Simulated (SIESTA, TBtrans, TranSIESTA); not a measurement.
# Nb chain with one bond drawn out by 0.3 Å: electron transport, first of a series, part 4 of 4

Aim: the trend of the conductance over a series that starts from Nb chain with one bond drawn out by 0.3 Å. The current runs along the third cell vector; the first and last atoms are layers of the leads.

SIESTA 5.4.2, TranSIESTA 5.4.2 and TBtrans 5.4.2; LDA, numerical atomic orbitals (SZP), PseudoDojo norm-conserving files converted to PSML; Green functions with half-infinite leads (the session's first sound run).

So far, transmission at the Fermi level: step 4 (T(E) at 0 V, case stretch 0.3 Å) 5.32; step 6 (another cell, case stretch 0.7 Å) 3.35; step 8 (another cell, case stretch 1.2 Å) 1.64; step 10 (another cell, case stretch 1.8 Å) 0.970; step 12 (another cell, case stretch 2.5 Å) 0.539.

**14. Transmission at zero bias, box 9 × 9 × 31.4 Å, case stretch 3.2 Å**

This step: LDA, numerical atomic orbitals (SZP), PseudoDojo norm-conserving files converted to PSML; open system by non-equilibrium Green functions (TBtrans 5.4.2).

The input, TBT.fdf:

```
TS.Voltage 0 eV
%block TBT.k
  1 0 0 0.0
  0 1 0 0.0
  0 0 1 0.0
%endblock TBT.k
%block TBT.Contour.line
  from -2.0125 eV to 2.0125 eV
  delta 0.025 eV
  method mid-rule
%endblock TBT.Contour.line
TBT.T.Bulk true
TBT.DOS.Gf true
TBT.T.Eig 3
TBT.Elecs.Eta 0.0001 eV
TBT.DOS.A true
TBT.Current.Orb true
%include DEV.fdf
```

Launch:

```sh
$ OMP_NUM_THREADS=1 mpirun -n 2 tbtrans TBT.fdf > s5.tbt0.out
```

What it wrote:

```text
[set-up: chosen lines alone; mixer, timer, moment and ruler lines and repeats of a warning are left out throughout]
                           *  WELCOME TO TBtrans  *
reinit: Reading from file TBT.fdf
reinit: System Label: DEV
tbt: Number of transport k-points = 1
tbt: Electronic temperature (reference)             =  300.0000 K
tbt: No applied bias
tbt:           >> Electrodes <<
tbt: >> Left
tbt:   Chemical shift                               =    0.000000 eV
tbt:   Electronic temperature                       =  300.000000 K
[...]
tbt:   Chemical shift                               =    0.000000 eV
tbt:   Electronic temperature                       =  300.000000 K
tbt:   Electrode self-energy imaginary Eta          =  0.1000E-03 eV
ts:              >> TBtrans contour <<
 Left principal cell is perfect!
 Right principal cell is perfect!
Region (4): [A]-device
  [ 5 -- 8 ]
  [ 1 -- 4 ]
  [ 5 -- 6 ]
  [ 9 -- 12 ]
  [ 7 -- 8 ]
Region (3): [TRI] device region
tbt: [memory] sum of electrode and sparse: 510.812 kB
tbt: Estimated file size of DEV.TBT.nc: 1.150 MB
[...]
Currents (ensure entire Fermi function window):
Left -> Right, V [V] / I [A]:  0.00000     V /  0.00000     A
Left -> Right, V [V] / P [W]:  0.00000     V /  0.00000     W
```

Elapsed: 1.9 s, on 2 MPI ranks of Arm Neoverse V2, shared host; peak memory 0.21 GiB.

One spin. The transmission by energy, zero at the Fermi level:

```
energy (eV)  transmission
     -2.000       0.00845
     -1.800        0.0123
     -1.600        0.0182
     -1.400        0.0357
     -1.200        0.0543
     -1.000        0.0779
     -0.800         0.106
     -0.600         0.134
     -0.400         0.159
     -0.200         0.180
      0.000         0.198
      0.200         0.217
      0.400         0.236
      0.600         0.257
      0.800         0.279
      1.000         0.303
      1.200         0.328
      1.400         0.353
      1.600         0.378
      1.800         0.400
      2.000         0.419
```

The conductance is 0.198 G0, 0.037 times that of the case stretch 0.3 Å. At the Fermi level one eigenchannel carries it, with T = 0.20. The thermopower is negative, since T(E) rises through the Fermi level.

**15. Side by side**

Results by setting:

```
         case  conductance (G₀)  thermopower (μV/K)
stretch 0.3 Å             5.312             -0.2608
stretch 0.7 Å             3.323             -0.6761
stretch 1.2 Å             1.631             -0.4575
stretch 1.8 Å            0.9692             -0.5922
stretch 2.5 Å            0.5387              -1.991
stretch 3.2 Å            0.1983              -3.378
```

The runs together. Transmission against energy, zero at the Fermi level:

```
energy (eV)  stretch 0.3 Å  stretch 0.7 Å  stretch 1.2 Å  stretch 1.8 Å  stretch 2.5 Å  stretch 3.2 Å
     -2.000           2.12           1.14          0.507          0.141         0.0353        0.00845
     -1.800           2.30           1.29          0.651          0.203         0.0520         0.0123
     -1.600           2.43           1.43          0.811          0.290         0.0768         0.0182
     -1.400           2.80           1.58           1.02          0.481          0.141         0.0357
     -1.200           3.15           1.76           1.12          0.623          0.208         0.0543
     -1.000           3.30           1.91           1.19          0.738          0.283         0.0779
     -0.800           3.39           2.03           1.24          0.821          0.358          0.106
     -0.600           3.44           2.12           1.28          0.875          0.423          0.134
     -0.400           3.47           2.18           1.32          0.907          0.471          0.159
     -0.200           5.07           2.81           1.44          0.936          0.508          0.180
      0.000           5.32           3.35           1.64          0.970          0.539          0.198
      0.025           5.32           3.34           1.64          0.972          0.542          0.201
      0.200           5.26           3.13           1.54          0.973          0.567          0.217
      0.400           5.11           2.82           1.46          0.981          0.596          0.236
      0.600           4.91           2.63           1.44          0.994          0.627          0.257
      0.800           4.72           2.54           1.43           1.01          0.658          0.279
      1.000           4.56           2.50           1.44           1.03          0.689          0.303
      1.200           4.43           2.50           1.45           1.04          0.720          0.328
      1.400           4.33           2.52           1.47           1.05          0.749          0.353
      1.600           4.21           2.56           1.48           1.06          0.775          0.378
      1.800           3.89           2.53           1.41           1.05          0.794          0.400
      2.000           1.69           1.22           1.04          0.987          0.804          0.419
```

**16. Trend over the series**

This step: conductance over a series of junctions (SIESTA post-processed).

The members are gathered to read the trend.

The conductance by stretch:

```
stretch (Å)  conductance (G0 = 2e²/h, a cell)
       0.30                              5.31
       0.70                              3.32
       1.20                              1.63
       1.80                             0.969
       2.50                             0.539
       3.20                             0.198
```

Thermopower against stretch:

```
stretch (Å)  thermopower (μV/K)
       0.30              -0.261
       0.70              -0.676
       1.20              -0.457
       1.80              -0.592
       2.50               -1.99
       3.20               -3.38
```

**17. Summary of results**

| Item | Value |
| --- | --- |
| conductance, stretch 0.3 Å | 5.31 G₀ |
| conductance, stretch 3.2 Å | 0.198 G₀ |

**Reading.** The conductance goes from 5.31 to 0.198 G0 as the stretch goes from 0.3 to 3.2 Å, falling at every step. In the case stretch 0.3 Å the junction passes 89 % of what the lead's channels allow, close to ballistic. The geometry stands as built, unrelaxed. No spin polarisation was allowed, although thin structures of Nb can carry moments. The leads are evenly spaced chains of single atoms, an idealisation: real ones can dimerise or buckle, and some carry moments. Of the session's 19 records, 5 are not shown: repeated electrode runs and relaxations, cycles of the same form as earlier ones, some side tests of settings, or summaries that rest on unsound runs.

[Logs are printed without paths, hosts, clocks, repeated set-up lines and the standing remarks that a program may print on its own settings, such as how far it seeks lower states.]

[Hosts, paths, dates, database ids (printed as entryN), source tags and the programs' standing remarks are cut or masked in the printed files.]

[The hand estimate by Mott's formula is printed only where it lies within 25 % of the full integral.]
